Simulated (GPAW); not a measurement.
## Sr(111): dipole along the normal against field, fitted and tested on a withheld row

System: Sr(111), 2 Sr in the cell. Cell as run: a = 4.299, b = 4.299, c = 19.510 Å, angles 90.0, 90.0, 60.0°, 2 atoms. From the study “Screening of a field by a 2-layer slab of Sr(111)”.

Method: GPAW, PAW setups; slab in vacuum; induced dipole against applied field (GPAW 26.7.0). Settings shared by all rows: cutoff 400 eV. The in-plane lattice was kept as typed, which isn't the functional's own and leaves some strain; spin-orbit coupling and temperature are left out.

The table, with one value held back:

| field (V/Å) | dipole along the normal (e·Å) |
| --- | --- |
| -0.2 | -0.1567 |
| -0.1 | -0.0781 |
| -0.05 | -0.0390 |
| 0 | 0.0000 |
| 0.05 | 0.0390 |
| 0.1 | ? |
| 0.2 | 0.1566 |
| 0.3 | 0.2362 |

Q: What dipole along the normal should the row at field = 0.1 V/Å hold? Fit a suitable law to the other rows.

**Law.** In a weak field the induced dipole is proportional to the field, so the points should lie on a straight line whose intercept is the permanent dipole. In symbols, p = c0 + c1 F, with dipole along the normal in e·Å.

**Fit.** Least squares on 7 rows: the means are 0.0285714 for F and 0.0225714 for the value; the sums about the means are Sxx = 0.179286 and Sxy = 0.140716. So c1 = Sxy/Sxx = 0.784869 and c0 = 0.0225714 − c1 × 0.0285714 = 1.4661e-4.

| field (V/Å) | computed | fit | computed − fit |
| --- | --- | --- | --- |
| -0.2 | -0.1567 | -0.15683 | 0.00013 |
| -0.1 | -0.0781 | -0.07834 | 0.00024 |
| -0.05 | -0.0390 | -0.03910 | 0.00010 |
| 0 | 0.0000 | 0.00015 | -0.00015 |
| 0.05 | 0.0390 | 0.03939 | -0.00039 |
| 0.2 | 0.1566 | 0.15712 | -0.00052 |
| 0.3 | 0.2362 | 0.23561 | 0.00059 |

The slope, 0.785 e Å²/V, is the response of the cell; times 14.40 eV Å it is a polarisability volume α of 11.3 Å³. Over the cell's area of 16.01 Å², 4πα/A = 8.87 Å, which in a slab model is d (1 − 1/ε).

**Prediction.** At field = 0.1 V/Å the law predicts 0.07863 e·Å. The computed value is 0.0781 e·Å, 0.00053 below the prediction (0.7 % of it). The row lies between fitted rows, so this is an interpolation. The miss is 1.5 times the rms residual of the fit, 0.00035.

Wall times in the study that this comes from, which may hold more runs than are used here (GPAW, whole script, PBE, Sr, 2 atoms, k-mesh 9×9, cutoff 400 eV): 8 runs, 15 to 39 s each, on 1 thread of Intel Xeon Platinum 8488C (Sapphire Rapids), shared host.

[Hosts, paths, dates, database ids (printed as entryN), source tags and the programs' standing remarks are cut or masked in the printed files.]
